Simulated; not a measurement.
# The 1T-IrO2 monolayer under a gate, part 2 of 3

How does the 1T-IrO2 monolayer take up charge from its gate?

Plane-wave DFT, PBE-D3(BJ), built-in PAW (the session's first sound run).

So far. Step 2 (Relaxation): The lattice constant a goes from 2.810 to 3.136 Å.

**3. Gated layer, added electrons 0, start network**

The slab is cut off from its images along the normal. A charged sheet stands for each gate, the layer takes the opposite charge, and a barrier ahead of the sheet keeps electrons from leaking to it. The uncharged case sets the zero; a dense mesh is needed because few carriers fill a small part of the zone.

The cell differs from the one that the last finished run ended in (c 35.361 → 33.998 Å).

Contents of input.yaml:

```yaml
crystal:
  lattice:
    - [3.1356875711, 0.0, 0.0]
    - [-1.5678437855, 2.7155850949, 0.0]
    - [0.0, 0.0, 33.9979736827]
  atoms:
    - { symbol: O, position: [0.6666666667, 0.3333333333, 0.4735576346] }
    - { symbol: Ir, position: [0.0, 0.0, 0.5] }
    - { symbol: O, position: [0.3333333333, 0.6666666667, 0.5264423654] }
  periodic: [true, true, false]
  symmetry: { detect: true }
kpoints:
  mp_grid: { grid: [42, 42, 1] }
  band_path:
    path: [[0, 0, 0], [0.5, 0, 0], [0.33333333, 0.33333333, 0], [0, 0, 0]]
    npoints: 16
hamiltonian:
  xc: pbe
  dispersion: d3bj
scf:
  occupations: { method: fermi_dirac, width: 0.05 }
  convergence: { dr2_threshold: 1.0e-10 }
output:
  forces: true
  eigenvalues: true
  dos: { projected: true, e_range: [-3, 3], de: 0.01 }
  write_potential: true
  write_density: true
  volumetric_format: npy
  elf: true
external_charges:
  - { charge: 0, barrier: 10, axis: 3, height: 21.398, sigma: 0.25 }
```

On the command line:

```console
$ dft run input.yaml --threads 4 --pin off --max-ram 6144MiB --backend cpu --events-out ev --progress --plain --runs-dir out
```

Numbers of over 12 decimals in the logs are rounded to 6 here.

What it wrote:

```text
[...]
Crystal: 3 atoms, lattice volume = 289.500 Å³
Basis set: ecut = 420 eV, 5597 PW (Γ), exchange–correlation on 48×48×480 points (8 copies of the dense FFT grid, shifted against one another)
Bands: 19, of which v1, the nominal top of the filled ones, is band 15 counted from 1 (14 counted from 0)
Symmetry: 6 space group operations
k-points: 169 of 1764 (time reversal used)
[...]
SCF iter   1: F=—  HF=-13067.286506 eV  |F-HF|=—  |Δ(HF+E_count)|=         —  Δρ=1.94e-3  dr2=7.88e-3  ethr=1.77e-3  ⟨swp⟩=13.0  Hψ=29636  notcnv=0
[...]
SCF iter   9: F=-13067.288822 eV  HF=-13067.288822 eV  |F-HF|=8.88e-10  |Δ(HF+E_count)|=   9.58e-9  Δρ=1.35e-7  dr2=6.75e-11  ethr=1.00e-12  ⟨swp⟩=18.6  Hψ=31298  notcnv=0
SCF 1 converged in 9 iterations: F = -13067.288822 eV  dr2 = 6.75e-11
[...]
NSCF: frozen V_eff on 49 k-points
[...]
SCF converged after 9 iterations
Free energy (F): -13067.288822 eV
[...]
Internal energy: -13067.266359 eV  (E = F + TS)
E sigma→0 (E₀):  -13067.277590 eV
Entropy (-TS):   -0.022463 eV (-7.488 meV/atom)
Fermi energy:    -6.308527 eV
[...]
--- Forces (eV/Å), atoms and charges each counted from 1 ---
  atom   1  O     -0.00000000     0.00000000    -0.01643006
  atom   2  Ir    -0.00000000     0.00000000    -0.00026053
  atom   3  O      0.00000000     0.00000000     0.01604280
  external charge   1     0.00000000     0.00000000     0.00064837
  max |Σ_I F_I| component, the external charges' with the atoms': 5.80e-7 eV/Å
--- Band table (eV; the first three rows and the last of 169) ---
  k-point 0: bands = [... 11 lower, -9.2579, -8.2600, -8.2600, -5.8405, -1.9266, -1.9266, -1.6188, -0.3286]
  k-point 1: bands = [... 11 lower, -9.2961, -8.2208, -8.2141, -5.8363, -1.9578, -1.9338, -1.6000, -0.3111]
  k-point 2: bands = [... 11 lower, -9.3061, -8.1186, -8.1038, -5.8252, -2.0470, -1.9552, -1.5432, -0.2614]
  k-point 168: bands = [... 11 lower, -9.9112, -8.0624, -6.3543, -6.3543, -3.3605, -3.3605, 4.1545, 4.2694]
```

The job ended after 25 s (4 threads of Intel Xeon Platinum 8488C (Sapphire Rapids), shared host; peak memory 1.2 GiB).

This step gave:

* energy at zero smearing: -13067.2776 eV
* potential beyond the upper barrier and gate, less the barrier, from the Fermi level: 6.307 eV

Running mean over a fixed 2.7 Å (it still follows the layers) of the planar mean; beyond a gate it holds the 10 eV model barrier. The electron's electrostatic potential energy less the Fermi level by z:

z (Å), electron's electrostatic potential energy less the Fermi level (eV) and a bar from the least value:
```
        4        6.3 ###################
        5        6.3 ###################
        6        6.3 ###################
        7        6.3 ###################
        8        6.3 ###################
        9        6.3 ###################
       10        6.3 ###################
       11        6.3 ###################
       12        6.3 ###################
       13        6.3 ###################
       14        6.1 ###################
       15        2.5 ###############
       16       -6.2 ######
       17      -11.4 
       18       -6.2 ######
       19        2.5 ###############
       20        6.4 ###################
       21        9.8 #######################
       22       13.5 ###########################
       23       16.2 ##############################
       24       16.3 ##############################
       25       16.3 ##############################
       26       16.3 ##############################
       27       16.3 ##############################
       28       16.3 ##############################
       29       16.3 ##############################
       30       16.3 ##############################
```

The density of states has structure finer than the step of the table below, so its rows give means over 0.1 eV, whole bins alone (the curve runs from -3 to 1.99 eV). Peaks (eV: height): -2.95: 5.53, -2.73: 4.24, -0.98: 7.70, -0.58: 5.06, 0.08: 4.57, 0.50: 4.55.

Density of states against energy, zero at the Fermi level; means over each step:

energy (eV), density of states (states/eV a cell) and a bar:
```
     -2.9       3.13 ################
     -2.8       2.84 ###############
     -2.7       3.39 ##################
     -2.6       2.34 ############
     -2.5       0.81 ####
     -2.4       0.00 
     -2.3       0.00 
     -2.2       0.00 
     -2.1       0.00 
     -2.0       0.00 
     -1.9       0.19 #
     -1.8       0.32 ##
     -1.7       1.13 ######
     -1.6       1.32 #######
     -1.5       1.56 ########
     -1.4       1.94 ##########
     -1.3       2.51 #############
     -1.2       2.43 #############
     -1.1       2.89 ###############
     -1.0       5.74 ##############################
     -0.9       4.54 ########################
     -0.8       3.72 ###################
     -0.7       3.84 ####################
     -0.6       3.36 ##################
     -0.5       3.26 #################
     -0.4       2.70 ##############
     -0.3       2.39 #############
     -0.2       2.12 ###########
     -0.1       2.73 ##############
      0.0       2.66 ##############
      0.1       3.61 ###################
      0.2       1.00 #####
      0.3       0.79 ####
      0.4       1.01 #####
      0.5       1.65 #########
      0.6       0.00
```

Projected DOS per atom over height of the atomic layer and energy from the Fermi level. Layers: O Ir O from below.

Values in states/eV, 22 rows by 3 columns, each cell a mean:
```
0.00 0.00 0.00
0.00 0.00 0.00
0.00 0.00 0.00
0.00 0.00 0.00
0.00 0.00 0.00
0.00 0.00 0.00
0.23 0.77 0.23
0.16 0.54 0.16
0.56 1.77 0.56
0.44 1.51 0.44
0.44 1.80 0.44
0.50 2.55 0.50
0.41 3.36 0.41
0.27 3.31 0.27
0.15 2.06 0.15
0.07 1.36 0.07
0.02 0.65 0.02
0.00 0.06 0.00
0.00 0.00 0.00
0.16 0.01 0.16
1.34 0.21 1.34
1.58 0.19 1.58
```
Columns: height of the atomic layer (Å) from 16.1 to 17.9; rows upwards: energy from the Fermi level (eV) from -2.98 to 1.97.

Electronic bands along the path, in eV, zero at the Fermi level:

| point | band 11 | band 12 | band 13 | band 14 | band 15 | band 16 | band 17 | band 18 |
| --- | --- | --- | --- | --- | --- | --- | --- | --- |
| Γ | -2.95 | -2.95 | -1.95 | -1.95 | 0.47 | 4.38 | 4.38 | 4.69 |
| halfway | -4.20 | -2.72 | -0.87 | -0.75 | 0.21 | 2.79 | 3.92 | 6.50 |
| M | -4.23 | -2.93 | -1.31 | -1.04 | -0.58 | 2.70 | 3.97 | 9.30 |
| halfway | -4.39 | -3.20 | -1.51 | -0.65 | -0.08 | 2.73 | 3.47 | 9.85 |
| K | -4.34 | -3.60 | -1.75 | -0.05 | -0.05 | 2.95 | 2.95 | 10.46 |
| halfway | -4.81 | -2.52 | -1.07 | -0.22 | -0.07 | 2.81 | 3.49 | 7.07 |
| Γ | -2.95 | -2.95 | -1.95 | -1.95 | 0.47 | 4.38 | 4.38 | 4.69 |

Electrostatic potential energy in the ca plane at fractional y = 0.000, with atoms of Ir within 0.2 Å of it. With pseudopotentials it is smooth inside the atoms' cores, unlike the true potential.

Ten even steps from '0' (-51 eV) to '9' (10 eV), each cell a mean:
```
88888888888888888887740000478888888899999999
88888888888888888888762013678888888899999999
88888888888888888888776556778888888899999999
88888888888888888888777777778888888899999999
88888888888888888888777667778888888899999999
88888888888888888888765335778888888899999999
88888888888888888887750001578888888899999999
88888888888888888887730000477888888899999999
```
Columns run along c (16.0 Å, from fractional 0.25 to 0.72 of the cell; values clipped at the 3rd and 97th percentile), rows up along a (3.1 Å). Atoms in or near the plane, at fractional coordinates: Ir at (0.50, 0.00).

ELF in the ca plane at fractional y = 0.000, with atoms of Ir within 0.2 Å of it. It is the smooth field of the valence electrons, not physical close to the nuclei.

Values, 5 rows by 16 columns, each cell a mean:
```
0.00 0.00 0.00 0.00 0.00 0.00 0.03 0.25 0.59 0.42 0.08 0.00 0.00 0.00 0.00 0.00
0.00 0.00 0.00 0.00 0.00 0.00 0.06 0.26 0.25 0.27 0.14 0.01 0.00 0.00 0.00 0.00
0.00 0.00 0.00 0.00 0.00 0.00 0.11 0.41 0.18 0.37 0.25 0.02 0.00 0.00 0.00 0.00
0.00 0.00 0.00 0.00 0.00 0.00 0.04 0.20 0.37 0.26 0.10 0.01 0.00 0.00 0.00 0.00
0.00 0.00 0.00 0.00 0.00 0.00 0.03 0.31 0.58 0.50 0.10 0.00 0.00 0.00 0.00 0.00
```
Columns run along c (16.0 Å, from fractional 0.25 to 0.72 of the cell), rows up along a (3.1 Å). Atoms in or near the plane, at fractional coordinates: Ir at (0.50, 0.00).

Valence density in the ca plane at fractional y = 0.000, with atoms of Ir within 0.2 Å of it. It is the smooth field of the valence electrons, not physical close to the nuclei.

Values in e/Å³, 5 rows by 16 columns, each cell a mean:
```
0.0 0.0 0.0 0.0 0.0 0.0 0.0 0.4 5.6 2.0 0.1 0.0 0.0 0.0 0.0 0.0
0.0 0.0 0.0 0.0 0.0 0.0 0.0 0.2 0.8 0.5 0.1 0.0 0.0 0.0 0.0 0.0
0.0 0.0 0.0 0.0 0.0 0.0 0.0 0.3 0.3 0.4 0.1 0.0 0.0 0.0 0.0 0.0
0.0 0.0 0.0 0.0 0.0 0.0 0.0 0.3 1.7 0.7 0.1 0.0 0.0 0.0 0.0 0.0
0.0 0.0 0.0 0.0 0.0 0.0 0.0 0.6 7.1 2.7 0.1 0.0 0.0 0.0 0.0 0.0
```
Columns run along c (16.0 Å, from fractional 0.25 to 0.72 of the cell), rows up along a (3.1 Å). Atoms in or near the plane, at fractional coordinates: Ir at (0.50, 0.00).

There is no gap.

**4. Gated layer, added electrons 0.5×10¹³ per cm², start atoms**

input.yaml, the sections that differ from step 3:

```yaml
total_charge: -0.004258
kpoints:
  mp_grid: { grid: [42, 42, 1] }
output:
  forces: true
  eigenvalues: true
  write_potential: true
  write_density: true
  volumetric_format: npy
external_charges:
  - { charge: 0, barrier: 10, axis: 3, height: 21.398, sigma: 0.25 }
  - { charge: 0.004258, axis: 3, height: 22.898, sigma: 0.5 }
# crystal, hamiltonian, scf: as in step 3
```

What it wrote:

```text
[...]
Crystal: 3 atoms, lattice volume = 289.500 Å³
Basis set: ecut = 420 eV, 5597 PW (Γ), exchange–correlation on 48×48×480 points (8 copies of the dense FFT grid, shifted against one another)
Bands: 19, of which v1, the nominal top of the filled ones, is band 15 counted from 1 (14 counted from 0)
Symmetry: 6 space group operations
k-points: 169 of 1764 (time reversal used)
[...]
SCF iter   1: F=—  HF=-13068.966588 eV  |F-HF|=—  |Δ(HF+E_count)|=         —  Δρ=5.69e-2  dr2=7.92e0  ethr=3.10e-3  ⟨swp⟩=13.4  Hψ=29238  notcnv=0
[...]
SCF iter  11: F=-13067.314875 eV  HF=-13067.314875 eV  |F-HF|=1.76e-9  |Δ(HF+E_count)|=   4.08e-9  Δρ=8.66e-8  dr2=3.14e-11  ethr=1.00e-12  ⟨swp⟩=17.4  Hψ=30010  notcnv=0
SCF 1 converged in 11 iterations: F = -13067.314875 eV  dr2 = 3.14e-11
[...]
SCF converged after 11 iterations
Free energy (F): -13067.314875 eV
[...]
Internal energy: -13067.292395 eV  (E = F + TS)
E sigma→0 (E₀):  -13067.303635 eV
Entropy (-TS):   -0.022480 eV (-7.493 meV/atom)
Fermi energy:    -6.107837 eV
[...]
--- Forces (eV/Å), atoms and charges each counted from 1 ---
  atom   1  O     -0.00000000    -0.00000000    -0.01212395
  atom   2  Ir    -0.00000000    -0.00000000    -0.02328522
  atom   3  O      0.00000000    -0.00000000     0.03491172
  external charge   1     0.00000000     0.00000000     0.00069080
  external charge   2     0.00000000     0.00000000    -0.00019247
  max |Σ_I F_I| component, the external charges' with the atoms': 8.85e-7 eV/Å
--- Band table (eV; the first three rows and the last of 169) ---
  k-point 0: bands = [... 11 lower, -9.0604, -8.0593, -8.0593, -5.6428, -1.7270, -1.7270, -1.4398, -0.1603]
  k-point 1: bands = [... 11 lower, -9.0984, -8.0202, -8.0135, -5.6386, -1.7584, -1.7343, -1.4211, -0.1425]
  k-point 2: bands = [... 11 lower, -9.1116, -7.9181, -7.9036, -5.6275, -1.8482, -1.7557, -1.3644, -0.0921]
  k-point 168: bands = [... 11 lower, -9.7145, -7.8632, -6.1559, -6.1532, -3.1613, -3.1603, 4.3278, 4.4587]
```

Wall time 24 s (4 threads); peak memory 1.1 GiB; 94 s of CPU time.

This step gave:

* energy at zero smearing: -13067.3036 eV
* potential beyond the upper barrier and gate, less the barrier, from the Fermi level: 5.905 eV

Against the uncharged case this takes +0.40 V.

**5. Gated layer, added electrons -0.5×10¹³ per cm², start atoms**

Changes to input.yaml since step 4:

```diff
@@ -11,3 +11,3 @@
   symmetry: { detect: true }
-total_charge: -0.004258
+total_charge: 0.004258
 kpoints:
@@ -28,2 +28,2 @@
   - { charge: 0, barrier: 10, axis: 3, height: 21.398, sigma: 0.25 }
-  - { charge: 0.004258, axis: 3, height: 22.898, sigma: 0.5 }
+  - { charge: -0.004258, axis: 3, height: 22.898, sigma: 0.5 }
```

What it wrote:

```text
[...]
Crystal: 3 atoms, lattice volume = 289.500 Å³
Basis set: ecut = 420 eV, 5597 PW (Γ), exchange–correlation on 48×48×480 points (8 copies of the dense FFT grid, shifted against one another)
Bands: 19, of which v1, the nominal top of the filled ones, is band 14 counted from 1 (13 counted from 0)
Symmetry: 6 space group operations
k-points: 169 of 1764 (time reversal used)
[...]
--- Band table (eV; the first three rows and the last of 169) ---
  k-point 0: bands = [... 10 lower, -9.4558, -9.4558, -8.4609, -8.4609, -6.0384, -2.1264, -2.1264, -1.7999, ... 1 higher]
  k-point 1: bands = [... 10 lower, -9.5004, -9.4940, -8.4216, -8.4148, -6.0343, -2.1574, -2.1336, -1.7811, ... 1 higher]
  k-point 2: bands = [... 10 lower, -9.5935, -9.5009, -8.3192, -8.3042, -6.0232, -2.2462, -2.1550, -1.7241, ... 1 higher]
  k-point 168: bands = [... 10 lower, -10.8435, -10.1081, -8.2618, -6.5555, -6.5529, -3.5609, -3.5600, 3.9745, ... 1 higher]
[key lines of the parts left out:]
SCF converged after 11 iterations
Free energy (F): -13067.261167 eV
Fermi energy:    -6.509438 eV
```

It took 25 s on 4 threads; peak memory 1.1 GiB; 97 s of CPU time.

Against the uncharged case this takes -0.40 V.

**6. Gated layer, added electrons 2×10¹³ per cm², start atoms**

Changes to input.yaml since step 5:

```diff
@@ -11,3 +11,3 @@
   symmetry: { detect: true }
-total_charge: 0.004258
+total_charge: -0.01703
 kpoints:
@@ -28,2 +28,2 @@
   - { charge: 0, barrier: 10, axis: 3, height: 21.398, sigma: 0.25 }
-  - { charge: -0.004258, axis: 3, height: 22.898, sigma: 0.5 }
+  - { charge: 0.01703, axis: 3, height: 22.898, sigma: 0.5 }
```

What it wrote:

```text
[...]
Crystal: 3 atoms, lattice volume = 289.500 Å³
Basis set: ecut = 420 eV, 5597 PW (Γ), exchange–correlation on 48×48×480 points (8 copies of the dense FFT grid, shifted against one another)
Bands: 19, of which v1, the nominal top of the filled ones, is band 15 counted from 1 (14 counted from 0)
Symmetry: 6 space group operations
k-points: 169 of 1764 (time reversal used)
[...]
--- Band table (eV; the first three rows and the last of 169) ---
  k-point 0: bands = [... 11 lower, -8.4692, -7.4585, -7.4585, -5.0513, -1.1299, -1.1299, -0.9179, 0.3289]
  k-point 1: bands = [... 11 lower, -8.5069, -7.4197, -7.4133, -5.0470, -1.1621, -1.1372, -0.8991, 0.3475]
  k-point 2: bands = [... 11 lower, -8.5294, -7.3182, -7.3045, -5.0357, -1.2538, -1.1586, -0.8424, 0.3999]
  k-point 168: bands = [... 11 lower, -9.1258, -7.2671, -5.5623, -5.5516, -2.5651, -2.5613, 4.8190, 5.0431]
[key lines of the parts left out:]
SCF converged after 12 iterations
Free energy (F): -13067.383438 eV
Fermi energy:    -5.507230 eV
```

Elapsed: 27 s, on 4 threads; peak memory 1.1 GiB.

Against the uncharged case this takes +1.60 V.

**7. Gated layer, added electrons -2×10¹³ per cm², start atoms**

Changes to input.yaml since step 6:

```diff
@@ -11,3 +11,3 @@
   symmetry: { detect: true }
-total_charge: -0.01703
+total_charge: 0.01703
 kpoints:
@@ -28,2 +28,2 @@
   - { charge: 0, barrier: 10, axis: 3, height: 21.398, sigma: 0.25 }
-  - { charge: 0.01703, axis: 3, height: 22.898, sigma: 0.5 }
+  - { charge: -0.01703, axis: 3, height: 22.898, sigma: 0.5 }
```

What it wrote:

```text
[...]
Crystal: 3 atoms, lattice volume = 289.500 Å³
Basis set: ecut = 420 eV, 5597 PW (Γ), exchange–correlation on 48×48×480 points (8 copies of the dense FFT grid, shifted against one another)
Bands: 19, of which v1, the nominal top of the filled ones, is band 14 counted from 1 (13 counted from 0)
Symmetry: 6 space group operations
k-points: 169 of 1764 (time reversal used)
[...]
--- Band table (eV; the first three rows and the last of 169) ---
  k-point 0: bands = [... 10 lower, -10.0504, -10.0504, -9.0649, -9.0649, -6.6333, -2.7268, -2.7268, -2.3533, ... 1 higher]
  k-point 1: bands = [... 10 lower, -10.0910, -10.0890, -9.0253, -9.0183, -6.6292, -2.7575, -2.7341, -2.3342, ... 1 higher]
  k-point 2: bands = [... 10 lower, -10.1890, -10.0864, -8.9224, -8.9066, -6.6183, -2.8453, -2.7555, -2.2769, ... 1 higher]
  k-point 168: bands = [... 10 lower, -11.4252, -10.7002, -8.8612, -7.1604, -7.1498, -4.1633, -4.1596, 3.4006, ... 1 higher]
[key lines of the parts left out:]
SCF converged after 11 iterations
Free energy (F): -13067.168596 eV
Fermi energy:    -7.113312 eV
```

Wall time 24 s (4 threads); peak memory 1.1 GiB; 94 s of CPU time.

Against the uncharged case this takes -1.61 V.

**8. Gated layer, added electrons 6×10¹³ per cm²**

input.yaml, the sections that differ from step 7:

```yaml
total_charge: -0.051091
kpoints:
  mp_grid: { grid: [42, 42, 1] }
  band_path:
    path: [[0, 0, 0], [0.5, 0, 0], [0.33333333, 0.33333333, 0], [0, 0, 0]]
    npoints: 16
output:
  forces: true
  eigenvalues: true
  dos: { projected: true, e_range: [-3, 3], de: 0.01 }
  write_potential: true
  write_density: true
  volumetric_format: npy
  elf: true
external_charges:
  - { charge: 0, barrier: 10, axis: 3, height: 21.398, sigma: 0.25 }
  - { charge: 0.051091, axis: 3, height: 22.898, sigma: 0.5 }
# crystal, hamiltonian, scf: as in step 7
```

What it wrote:

```text
[...]
Crystal: 3 atoms, lattice volume = 289.500 Å³
Basis set: ecut = 420 eV, 5597 PW (Γ), exchange–correlation on 48×48×480 points (8 copies of the dense FFT grid, shifted against one another)
Bands: 19, of which v1, the nominal top of the filled ones, is band 15 counted from 1 (14 counted from 0)
Symmetry: 6 space group operations
k-points: 169 of 1764 (time reversal used)
[...]
max |Σ_I F_I| component, the external charges' with the atoms': 9.55e-7 eV/Å
--- Band table (eV; the first three rows and the last of 169) ---
  k-point 0: bands = [... 11 lower, -6.9046, -5.8679, -5.8679, -3.4854, 0.2974, 0.4506, 0.4506, 1.5593]
  k-point 1: bands = [... 11 lower, -6.9416, -5.8299, -5.8242, -3.4810, 0.3037, 0.4283, 0.4433, 1.5795]
  k-point 2: bands = [... 11 lower, -6.9888, -5.7299, -5.7182, -3.4693, 0.2710, 0.4193, 0.4220, 1.6358]
  k-point 168: bands = [... 11 lower, -7.5677, -5.6887, -3.9908, -3.9589, -0.9875, -0.9760, 6.0000, 6.6220]
[key lines of the parts left out:]
SCF converged after 12 iterations
Free energy (F): -13067.496366 eV
Fermi energy:    -3.917083 eV
```

It took 26 s on 4 threads; peak memory 1.1 GiB; 1.7 min of CPU time.

Running mean over a fixed 2.7 Å (it still follows the layers) of the planar mean; beyond a gate it holds the 10 eV model barrier. The electron's electrostatic potential energy less the Fermi level by z:

| z (Å) | electron's electrostatic potential energy less the Fermi level (eV) |
| --- | --- |
| 4 | 6.31 |
| 5 | 6.31 |
| 6 | 6.31 |
| 7 | 6.31 |
| 8 | 6.31 |
| 9 | 6.31 |
| 10 | 6.31 |
| 11 | 6.31 |
| 12 | 6.31 |
| 13 | 6.30 |
| 14 | 6.14 |
| 15 | 2.45 |
| 16 | -6.18 |
| 17 | -11.4 |
| 18 | -6.40 |
| 19 | 1.68 |
| 20 | 4.76 |
| 21 | 7.10 |
| 22 | 9.82 |
| 23 | 11.8 |
| 24 | 11.6 |
| 25 | 11.5 |
| 26 | 11.5 |
| 27 | 11.5 |
| 28 | 11.5 |
| 29 | 11.5 |
| 30 | 11.5 |

Against the uncharged case this takes +4.78 V.

[end of part 2 of 3]

[Logs are printed without paths, hosts, clocks, repeated set-up lines and the standing remarks that a program may print on its own settings, such as how far it seeks lower states.]

[Hosts, paths, dates, database ids (printed as entryN), source tags and the programs' standing remarks are cut or masked in the printed files.]

[Maps of the electrostatic potential energy from the program leave out the sawtooth potential of an applied field or a dipole correction, so their vacuum need not be flat; planar profiles and work functions include it.]

[The density of states shown here was stored with 400 of the rows of the run's finer table, so its peaks can read low, often by over a quarter, or be missed, and its means over a window can be off by a tenth or more.]
